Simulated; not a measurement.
## Simulated STM of Mo2NO2 MXene, 2 layers, AB

Wanted: filled- and empty-state images of Mo2NO2 MXene, 2 layers, AB.

Calculated with an electronic-structure code; plane-wave DFT, PBE-D3(BJ), built-in PAW, in the first sound run; inputs show where later runs differ.

## 1. Set-up

The cell holds 10 atoms: 4 O, 4 Mo and 2 N. Cell: a = 2.953 Å, b = 2.953 Å, c = 55.185 Å, α = 90.0°, β = 90.0°, γ = 120.0°. Vacuum lies along c.

## 2. Relaxation

The starting cell is a guess, so the in-plane lattice and the atoms are relaxed first, with the slab cut off from its images along the normal.

input.yaml

```yaml
crystal:
  lattice:
    - [2.953236, 0.0, 0.0]
    - [-1.476618, 2.5575773994, 0.0]
    - [0.0, 0.0, 55.1846380234]
  atoms:
    - { symbol: O, position: [0.3333333333, 0.6666666667, 0.3905072276] }
    - { symbol: Mo, position: [0.6666666667, 0.3333333333, 0.4110000912], spin: 1.0 }
    - { symbol: "N", position: [0.0, 0.0, 0.4321158996] }
    - { symbol: Mo, position: [0.3333333333, 0.6666666667, 0.4532317081], spin: 1.0 }
    - { symbol: O, position: [0.6666666667, 0.3333333333, 0.4737245717] }
    - { symbol: O, position: [0.6666666667, 0.3333333333, 0.5262754283] }
    - { symbol: Mo, position: [0.0, 0.0, 0.5467682919], spin: 1.0 }
    - { symbol: "N", position: [0.3333333333, 0.6666666667, 0.5678841004] }
    - { symbol: Mo, position: [0.6666666667, 0.3333333333, 0.5889999088], spin: 1.0 }
    - { symbol: O, position: [0.0, 0.0, 0.6094927724] }
  periodic: [true, true, false]
magnetization:
  spin_polarized: true
kpoints:
  mp_grid: { grid: [11, 11, 1] }
hamiltonian:
  xc: pbe
  dispersion: d3bj
scf:
  occupations: { method: fermi_dirac, width: 0.05 }
  convergence: { dr2_threshold: 1.0e-09 }
relax:
  f_tol: 0.015
  max_steps: 90
  cell: {}
output:
  write_potential: true
  write_density: true
  volumetric_format: npy
```

On the command line:

```bash
$ dft run input.yaml --threads 4 --pin off --max-ram 6144MiB --backend cpu --events-out ev --progress --plain --runs-dir out
```

Numbers of over 12 decimals in the logs are rounded to 6 here.

Log:

```text
Warning: relax.cell: scf.convergence.dr2_threshold = 1e-9 eV is looser than the 2.05030952505e-10 eV advised for a relaxation that steers and ends on the stress (1e-10 eV for each atom of the cell: 10, times the square of relax.cell.stress_2d_tol = 0.05 N/m over 22.1 Å (the atoms' height at the walk's start and 5 Å past either face), 2.264e-2 GPa, over a crystal's default 0.05). What an SCF threshold leaves in a stress goes as its square root, and in the free energy as the threshold itself, and one threshold admits the most on a small cell: [figures from the program's tests cut] Set scf.convergence.dr2_threshold to 2.05030952505e-10 eV or tighter. [rest of the remark cut]
Engine: dft, aarch64-unknown-linux-gnu
Pseudopotentials: kind: paw
Pseudopotential: O, paw, valence charge 6, recommended cutoff 420 eV (normal), O.paw
Pseudopotential: Mo, paw, valence charge 14, recommended cutoff 420 eV (normal), Mo.paw
Pseudopotential: N, paw, valence charge 5, recommended cutoff 420 eV (normal), N.paw
Functional definition: PBE
  parameter kappa = 0.804
  parameter beta = 0.066725
  exchange = pbe_x(kappa = kappa, mu = beta*pi^2/3)
  correlation = pbe_c(beta = beta)
Crystal: 10 atoms, lattice volume = 416.817 Å³
Basis set: ecut = 420 eV, 8009 PW (Γ), exchange–correlation on 40×40×750 points (8 copies of the dense FFT grid, shifted against one another)
Bands: 57, of which v1, the nominal top of the filled ones, is band 45 counted from 1 (44 counted from 0)
Symmetry: 12 space group operations
Space group: P-3m1 (ITA 164), of the structure as read, at distance tolerance 7.5e-5 Å
Magnetic group: BNS 164.85 (UNI 1315), of the structure as read, at distance tolerance 7.5e-5 Å
k-points: 16 of 121
Non-local potential: O, projectors of the file, l = 0: 2, l = 1: 2, l = 2: 1
Non-local potential: Mo, projectors of the file, l = 0: 3, l = 1: 2, l = 2: 2, l = 3: 1
Non-local potential: N, projectors of the file, l = 0: 2, l = 1: 2, l = 2: 1
PAW form: soft (Blöchl's): semilocal exchange-correlation on the pseudo side does not see the compensation charge
PAW one-centre angular grid: O, 110 points (default); XC on 64 Gauss nodes
PAW one-centre angular grid: Mo, 590 points (default); XC on 64 Gauss nodes
PAW one-centre angular grid: N, 110 points (default); XC on 64 Gauss nodes
Initial density: superposition of atomic densities (neutral atoms: chi_scale 0, normalization atom)
Starting moments: Σ|m| = 4 μB on 4 of 10 sites
Initial wavefunctions: pseudopotential atomic-orbital guess
Functional: x = pbe(κ = 0.804, μ = 0.219515), c = pbe(β = 0.066725)
SCF iter   1: F=—  HF=-22877.450604 eV  |F-HF|=—  |Δ(HF+E_count)|=         —  Δρ=5.65e-2 (↑5.65e-2 ↓5.12e-2)  dr2=5.61e1  dr2_m=1.68e-1  M=2.352 μB ∫|m|=2.435 μB  β_m=0.30  ethr=3.10e-3  ⟨swp⟩=14.3  Hψ=12585  notcnv=0  defer=6
Mixer restart at iter 1: flushing history
preconditioner: auto → LDOS  [metal: Δε(μ)=0.031 eV  Ē_g=11.595 eV  σ=0.050 eV  W_gap=0.15  n_scr=36 (ndim 8)  ℏωp=13.9 eV  f_vac=0.727  D(μ)=5.84/eV (n_scr^D=26)]
spin=Collinear: LDOS preconditioning applied to the charge; magnetization (m = ρ↑ − ρ↓) channel mixes plain (no charge-response kernel on spin).
SCF iter   2: F=—  HF=-22868.325071 eV  |F-HF|=—  |Δ(HF+E_count)|=    9.13e0  Δρ=3.43e-2 (↑3.43e-2 ↓3.10e-2)  dr2=2.18e1  dr2_m=8.33e-2  M=2.238 μB ∫|m|=2.344 μB  β_m=0.53  ethr=3.10e-3  ⟨swp⟩=4.9  Hψ=5601  notcnv=0  defer=69
SCF iter   3: F=—  HF=-22863.572628 eV  |F-HF|=—  |Δ(HF+E_count)|=    4.75e0  Δρ=5.81e-3 (↑5.65e-3 ↓5.81e-3)  dr2=4.01e-1  dr2_m=8.97e-3  M=1.939 μB ∫|m|=2.040 μB  β_m=0.61  ethr=3.10e-3  ⟨swp⟩=4.9  Hψ=5950  notcnv=0  defer=65
SCF iter   4: F=—  HF=-22863.609943 eV  |F-HF|=—  |Δ(HF+E_count)|=   3.73e-2  Δρ=2.05e-3 (↑2.05e-3 ↓1.72e-3)  dr2=1.64e-2  dr2_m=6.25e-3  M=1.760 μB ∫|m|=1.838 μB  β_m=0.68  ethr=4.46e-4  ⟨swp⟩=4.2  Hψ=4416  notcnv=0  defer=56
SCF iter   5: F=—  HF=-22863.682387 eV  |F-HF|=—  |Δ(HF+E_count)|=         —  Δρ=3.88e-3 (↑3.88e-3 ↓3.85e-3)  dr2=2.05e-3  dr2_m=5.66e-2  M=0.991 μB ∫|m|=1.047 μB  β_m=0.68  ethr=1.83e-5  ⟨swp⟩=3.8  Hψ=4848  notcnv=0  defer=56
SCF iter   6: F=—  HF=-22863.683232 eV  |F-HF|=—  |Δ(HF+E_count)|=   8.45e-4  Δρ=2.54e-3 (↑2.40e-3 ↓2.54e-3)  dr2=3.67e-4  dr2_m=2.32e-2  M=0.717 μB ∫|m|=0.754 μB  β_m=0.59  ethr=2.27e-6  ⟨swp⟩=3.7  Hψ=4600  notcnv=0  defer=56
SCF iter   7: F=—  HF=-22863.686172 eV  |F-HF|=—  |Δ(HF+E_count)|=   2.94e-3  Δρ=1.04e-3 (↑1.04e-3 ↓1.02e-3)  dr2=3.25e-4  dr2_m=4.01e-3  M=0.347 μB ∫|m|=0.362 μB  β_m=0.79  ethr=4.07e-7  ⟨swp⟩=5.5  Hψ=6631  notcnv=0  defer=56
SCF iter   8: F=—  HF=-22863.687121 eV  |F-HF|=—  |Δ(HF+E_count)|=   9.49e-4  Δρ=2.67e-4 (↑2.57e-4 ↓2.67e-4)  dr2=7.21e-5  dr2_m=2.50e-4  M=0.095 μB ∫|m|=0.101 μB  β_m=0.89  ethr=3.61e-7  ⟨swp⟩=4.3  Hψ=5098  notcnv=0  defer=56
SCF iter   9: F=—  HF=-22863.687375 eV  |F-HF|=—  |Δ(HF+E_count)|=   2.54e-4  Δρ=8.15e-5 (↑8.15e-5 ↓7.50e-5)  dr2=3.69e-5  dr2_m=1.53e-5  M=0.015 μB ∫|m|=0.018 μB  β_m=0.95  ethr=8.01e-8  ⟨swp⟩=4.6  Hψ=5429  notcnv=0  defer=56
SCF iter  10: F=—  HF=-22863.687389 eV  |F-HF|=—  |Δ(HF+E_count)|=   1.37e-5  Δρ=1.74e-5 (↑1.74e-5 ↓1.55e-5)  dr2=2.69e-6  dr2_m=2.92e-7  M=0.001 μB ∫|m|=0.002 μB  β_m=0.89  ethr=4.10e-8  ⟨swp⟩=3.1  Hψ=4185  notcnv=0  defer=56
SCF iter  11: F=—  HF=-22863.687389 eV  |F-HF|=—  |Δ(HF+E_count)|=   5.32e-7  Δρ=4.33e-6 (↑4.33e-6 ↓4.14e-6)  dr2=3.57e-8  dr2_m=5.84e-8  M=0.001 μB ∫|m|=0.001 μB  β_m=0.94  ethr=2.99e-9  ⟨swp⟩=3.5  Hψ=4504  notcnv=0  defer=56
SCF iter  12: F=—  HF=-22863.687389 eV  |F-HF|=—  |Δ(HF+E_count)|=   2.13e-7  Δρ=9.46e-7 (↑9.46e-7 ↓9.13e-7)  dr2=5.63e-9  dr2_m=1.27e-9  M=-0.000 μB ∫|m|=0.000 μB  β_m=0.90  ethr=3.96e-11  ⟨swp⟩=4.6  Hψ=5594  notcnv=0  defer=56
SCF iter  13: F=—  HF=-22863.687389 eV  |F-HF|=—  |Δ(HF+E_count)|=   1.13e-8  Δρ=2.99e-7 (↑2.90e-7 ↓2.99e-7)  dr2=6.55e-10  dr2_m=1.61e-10  M=0.000 μB ∫|m|=0.000 μB  β_m=0.90  ethr=6.26e-12  ⟨swp⟩=3.4  Hψ=4433  notcnv=0  defer=56
SCF iter  14: F=-22863.687389 eV  HF=-22863.687389 eV  |F-HF|=1.51e-9  |Δ(HF+E_count)|=   1.27e-9  Δρ=1.04e-7 (↑1.04e-7 ↓9.47e-8)  dr2=8.48e-11  dr2_m=1.63e-11  M=0.000 μB ∫|m|=0.000 μB  ethr=1.00e-12  ⟨swp⟩=9.6  Hψ=16092  notcnv=0
[...]
relax step  10: F+E_penalty+E_count = -22864.94577541 eV  Δ(F+E_penalty+E_count) = +1.781e-4 eV  max|allowed force component| = 1.610e-3 eV/Å  Δτ_max = 0.0017 Å  P = +0.001 N/m  Ω = 471.849 Å³  energy of the carried Pulay correction = -2.517e-3 eV  fix = [c, alpha, beta]  reactions: c +0.000 N/m  (7 SCF iters, accepted)
iter 1 solved again at ethr=2.39e-7 eV; its pass at ethr=3.10e-3 eV (dr2=2.15e-4 eV) is discarded
SCF iter   1: F=—  HF=-22864.947634 eV  |F-HF|=—  |Δ(HF+E_count)|=         —  Δρ=2.41e-5 (↑2.41e-5 ↓2.41e-5)  dr2=6.51e-7  dr2_m=4.63e-11  M=-0.000 μB ∫|m|=0.000 μB  β_m=0.65  ethr=2.39e-7  ⟨swp⟩=7.5  Hψ=23286  notcnv=0
preconditioner: auto → LDOS  [metal: Δε(μ)=0.060 eV  Ē_g=9.499 eV  σ=0.050 eV  W_gap=0.29  n_scr=32 (ndim 8)  ℏωp=13.0 eV  f_vac=0.751  D(μ)=5.43/eV (n_scr^D=24)]
spin=Collinear: LDOS preconditioning applied to the charge; magnetization (m = ρ↑ − ρ↓) channel mixes plain (no charge-response kernel on spin).
SCF iter   2: F=—  HF=-22864.948002 eV  |F-HF|=—  |Δ(HF+E_count)|=   3.68e-4  Δρ=8.34e-6 (↑8.34e-6 ↓8.34e-6)  dr2=1.04e-7  dr2_m=2.13e-11  M=-0.000 μB ∫|m|=0.000 μB  β_m=0.55  ethr=7.23e-10  ⟨swp⟩=4.8  Hψ=5771  notcnv=0
SCF iter   3: F=—  HF=-22864.948168 eV  |F-HF|=—  |Δ(HF+E_count)|=   1.66e-4  Δρ=3.71e-6 (↑3.71e-6 ↓3.71e-6)  dr2=1.36e-8  dr2_m=1.25e-11  M=-0.000 μB ∫|m|=0.000 μB  β_m=0.73  ethr=1.16e-10  ⟨swp⟩=3.9  Hψ=3825  notcnv=0
SCF iter   4: F=—  HF=-22864.948243 eV  |F-HF|=—  |Δ(HF+E_count)|=   7.57e-5  Δρ=1.81e-7 (↑1.81e-7 ↓1.76e-7)  dr2=3.58e-10  dr2_m=2.06e-12  M=-0.000 μB ∫|m|=0.000 μB  β_m=0.72  ethr=1.52e-11  ⟨swp⟩=4.8  Hψ=5196  notcnv=0
SCF iter   5: F=-22864.948244 eV  HF=-22864.948244 eV  |F-HF|=1.29e-7  |Δ(HF+E_count)|=   2.81e-7  Δρ=5.98e-8 (↑5.98e-8 ↓5.75e-8)  dr2=3.52e-11  dr2_m=6.78e-13  M=-0.000 μB ∫|m|=0.000 μB  ethr=1.00e-12  ⟨swp⟩=16.4  Hψ=16592  notcnv=0
the starting moments were not kept: the SCF closed with an absolute magnetisation of 4.9e-6 μB, where they sum to 4 μB in size (4 sites). That is at most 0.1 of that sum. Measured as dr2_m measures the in/out step, that magnetisation stands 2.7e-12 eV from none, at or under the dr2_threshold of 1.0e-9 eV: it is no larger than a step whose dr2_m would equal this threshold.
SCF 11 converged in 5 iterations: F = -22864.948244 eV  dr2 = 3.52e-11
relax step  11: F+E_penalty+E_count = -22864.94824378 eV  Δ(F+E_penalty+E_count) = -2.468e-3 eV  max|allowed force component| = 1.608e-3 eV/Å  Δτ_max = 0.0000 Å  P = +0.017 N/m  Ω = 471.849 Å³  fix = [c, alpha, beta]  reactions: c +0.000 N/m  stress off target by 1.68e-2 N/m on what of the cell is left free  SCF on the basis re-selected at this cell (its energy is not comparable with the rows above)  (5 SCF iters)
basis re-selected at this cell: Δ(F+E_penalty+E_count) = -2.468e-3 eV, ΔP = +0.015 N/m vs the last step (what re-selecting the basis moved, of the pressure what is left beyond the Pulay correction that the steps carried, after the strain that the cell walked since its last selection, with what the two solves' SCF thresholds leave and, on support functions, any second-order correction that the steps lacked; it is no m [...]
WARN: The output density's exchange-correlation potential varies sharply where the density is thin. Do not read a vacuum level from v_tot or v_xc, or from such a field of the output density. On a cell that repeats whose density bears no net charge and no dipole along the vacuum's axis use v_es (v_loc + v_h of the components); under efield.dipole_correction with no amplitude use v_es + v_field, which holds any externa [...]
SCF converged after 5 iterations
Magnetization: -0.0000 μB (45.0000 up, 45.0000 down)
Absolute magnetization: 0.0000 μB (∫|ρ↑−ρ↓|, with the PAW one-centre terms)
Spin contamination: 0.0000 ħ² per cell (⟨S²⟩ above its minimum at these occupations)
Per-site moments (μB) at R_I (Å): [(2.9205574847047823e-8, 0.862480), (-8.404162310311988e-7, 0.862480), (-1.5617418860700387e-7, 0.863175), (-5.66725003335026e-7, 0.861431), (2.6684118753144256e-8, 0.861431), (2.6684118750845686e-8, 0.861431), (-5.667250034529922e-7, 0.861431), (-1.561741885943522e-7, 0.863175), (-8.404162311761041e-7, 0.862480), (2.9205574772229165e-8, 0.862480)]
Free energy (F): -22864.948244 eV
Harris-Foulkes:  -22864.948244 eV  (|F-HF|=1.29e-7)
Internal energy: -22864.901841 eV  (E = F + TS)
E sigma→0 (E₀):  -22864.925042 eV
Entropy (-TS):   -0.046403 eV (-4.640 meV/atom)
Fermi energy:    -6.108573 eV
--- Per-component energies (eV) ---
  E_band       = -2344.273080
  E_kinetic    = 2731.054366
  E_local      = -813994.940245  (includes V_loc(G=0)·N_el)
  E_nonlocal   = 851.691236
  E_hartree    = 405133.332557
  E_xc         = -1149.387485
  E_vxc        = -1445.818501  (∫ρ·V_xc dr)
  E_paw        = -13689.260158  (= ΣΔE_a)
  E_vpaw       = -752.934873  (= ΣTr[D̂ρ^β])
  E_aug_tail   = 0.010025  (compensation charges beyond the density's cutoff)
  E_ewald      = 397255.229443
  E_disp       = -2.631580  (pairwise vdW)
  E_smearing   = -0.046403  (= −TS)
  E_closure    = -0.000000  (closes the sum)
  Σ components = -22864.948244   (vs F -22864.948244, Δ=0.00e0)
--- Forces (eV/Å), atoms counted from 1 ---
  atom   1  O     -0.00000000     0.00000000     0.00055533
  atom   2  Mo     0.00000000     0.00000000     0.00018080
  atom   3  N      0.00000000     0.00000000    -0.00160792
  atom   4  Mo     0.00000000    -0.00000000     0.00042704
  atom   5  O     -0.00000000    -0.00000000     0.00029579
  atom   6  O     -0.00000000     0.00000000    -0.00029579
  atom   7  Mo     0.00000000     0.00000000    -0.00042704
  atom   8  N      0.00000000    -0.00000000     0.00160792
  atom   9  Mo     0.00000000    -0.00000000    -0.00018080
  atom  10  O     -0.00000000    -0.00000000    -0.00055533
  max |Σ_I F_I| component: 3.70e-17 eV/Å
--- 2D stress c σ (N/m, compression-positive) ---
        0.016849      -0.000000      -0.000000
       -0.000000       0.016849      -0.000000
       -0.000000      -0.000000       0.000000
  P = ½ c Tr σ = 0.0168 N/m
--- Band table (eV; the first three rows and the last of 32) ---
  k-point 0 ↑: bands = [... 41 lower, -8.6030, -8.6026, -8.6026, -6.4547, -6.4098, -5.3792, -5.3792, -5.3770, ... 8 higher]
  k-point 1 ↑: bands = [... 41 lower, -8.0740, -8.0169, -8.0065, -6.6311, -6.5990, -5.3075, -5.3043, -5.1331, ... 8 higher]
  k-point 2 ↑: bands = [... 41 lower, -7.8195, -7.3806, -7.3697, -6.4938, -6.4538, -5.0072, -5.0046, -4.8900, ... 8 higher]
  k-point 15 ↓: bands = [... 41 lower, -7.1408, -6.8579, -6.8183, -6.6691, -6.6360, -4.7013, -4.6658, -4.4968, ... 8 higher]
  the weakly bound empty levels are not read free of the cell's end (no_gap_told)
--- Relaxed structure (9 steps of the walk, 9 accepted, 2 SCFs on fresh bases) ---
  F+E_penalty+E_count = -22864.94824378 eV   max|allowed force component| = 1.608e-3 eV/Å   (the final SCF, on the basis selected at the relaxed cell)
  cell:  # Å, volume = 471.8488 Å³
    - [3.142151, 0, 0]
    - [-1.571075, 2.721182, 0]
    - [0, 0, 55.1846380234]
  atoms:
    - { symbol: O, position: [0.333333, 0.666667, 0.398216] }
    - { symbol: Mo, position: [0.666667, 0.333333, 0.417054] }
    - { symbol: N, position: [1.388133849521874e-17, 1.1102230246484041e-17, 0.435953] }
    - { symbol: Mo, position: [0.333333, 0.666667, 0.454863] }
    - { symbol: O, position: [0.666667, 0.333333, 0.473608] }
    - { symbol: O, position: [0.666667, 0.333333, 0.526392] }
    - { symbol: Mo, position: [2.53718759108931e-18, 1.1102230246491232e-17, 0.545137] }
    - { symbol: N, position: [0.333333, 0.666667, 0.564047] }
    - { symbol: Mo, position: [0.666667, 0.333333, 0.582946] }
    - { symbol: O, position: [-1.007186716063389e-17, 1.1102230246491414e-17, 0.601784] }
```

Elapsed: 4.5 min, on 4 threads of Arm Neoverse V1, shared host; peak memory 1.5 GiB.

The steps of the relaxation:

| step | energy less that of the first step (eV) | largest force component (eV/Å) | volume (Å³) |
| --- | --- | --- | --- |
| 1 | 0.0000 | 0.8345 | 416.82 |
| 2 | -0.6341 | 1.3019 | 449.54 |
| 3 | -0.9413 | 0.7439 | 487.26 |
| 4 | -1.1245 | 0.4018 | 470.72 |
| 5 | -1.1509 | 0.1224 | 469.21 |
| 6 | -1.1524 | 0.0042 | 468.96 |
| 7 | -1.1523 | 0.0008 | 469.08 |
| 8* | -1.2575 | 0.0020 | 469.08 |
| 9 | -1.2586 | 0.0046 | 471.63 |
| 10 | -1.2584 | 0.0016 | 471.85 |
| 11* | -1.2609 | 0.0016 | 471.85 |

Relaxation steps marked * repeat the geometry before them on a plane-wave basis chosen anew for their cell, so energy and pressure can jump there.

The run keeps the 12 symmetry operations that it works with, so distortions that break them were not tested.

| cell as run | before | after | change |
| --- | --- | --- | --- |
| a (Å) | 2.953 | 3.142 | +6.4 % |
| b (Å) | 2.953 | 3.142 | +6.4 % |

The atoms that moved most (Å, along periodic axes as changes of fractional coordinates times the final cell, across vacuum about the mean position):

| atom | dx | dy | dz | length |
| --- | --- | --- | --- | --- |
| O1 | 0.000 | 0.000 | 0.425 | 0.425 |
| O10 | 0.000 | 0.000 | -0.425 | 0.425 |
| Mo9 | 0.000 | 0.000 | -0.334 | 0.334 |
| Mo2 | 0.000 | 0.000 | 0.334 | 0.334 |
| N3 | 0.000 | 0.000 | 0.212 | 0.212 |
| N8 | 0.000 | 0.000 | -0.212 | 0.212 |
| Mo4 | 0.000 | 0.000 | 0.090 | 0.090 |
| Mo7 | 0.000 | 0.000 | -0.090 | 0.090 |

Numbers from this step:

```
energy at zero smearing : -22864.9250 eV
```

The lattice constant a goes from 2.953 to 3.142 Å.

(Part 1 of 4 ends here.)

[Logs are printed without paths, hosts, clocks, repeated set-up lines and the standing remarks that a program may print on its own settings, such as how far it seeks lower states.]

[Hosts, paths, dates, database ids (printed as entryN), source tags and the programs' standing remarks are cut or masked in the printed files.]
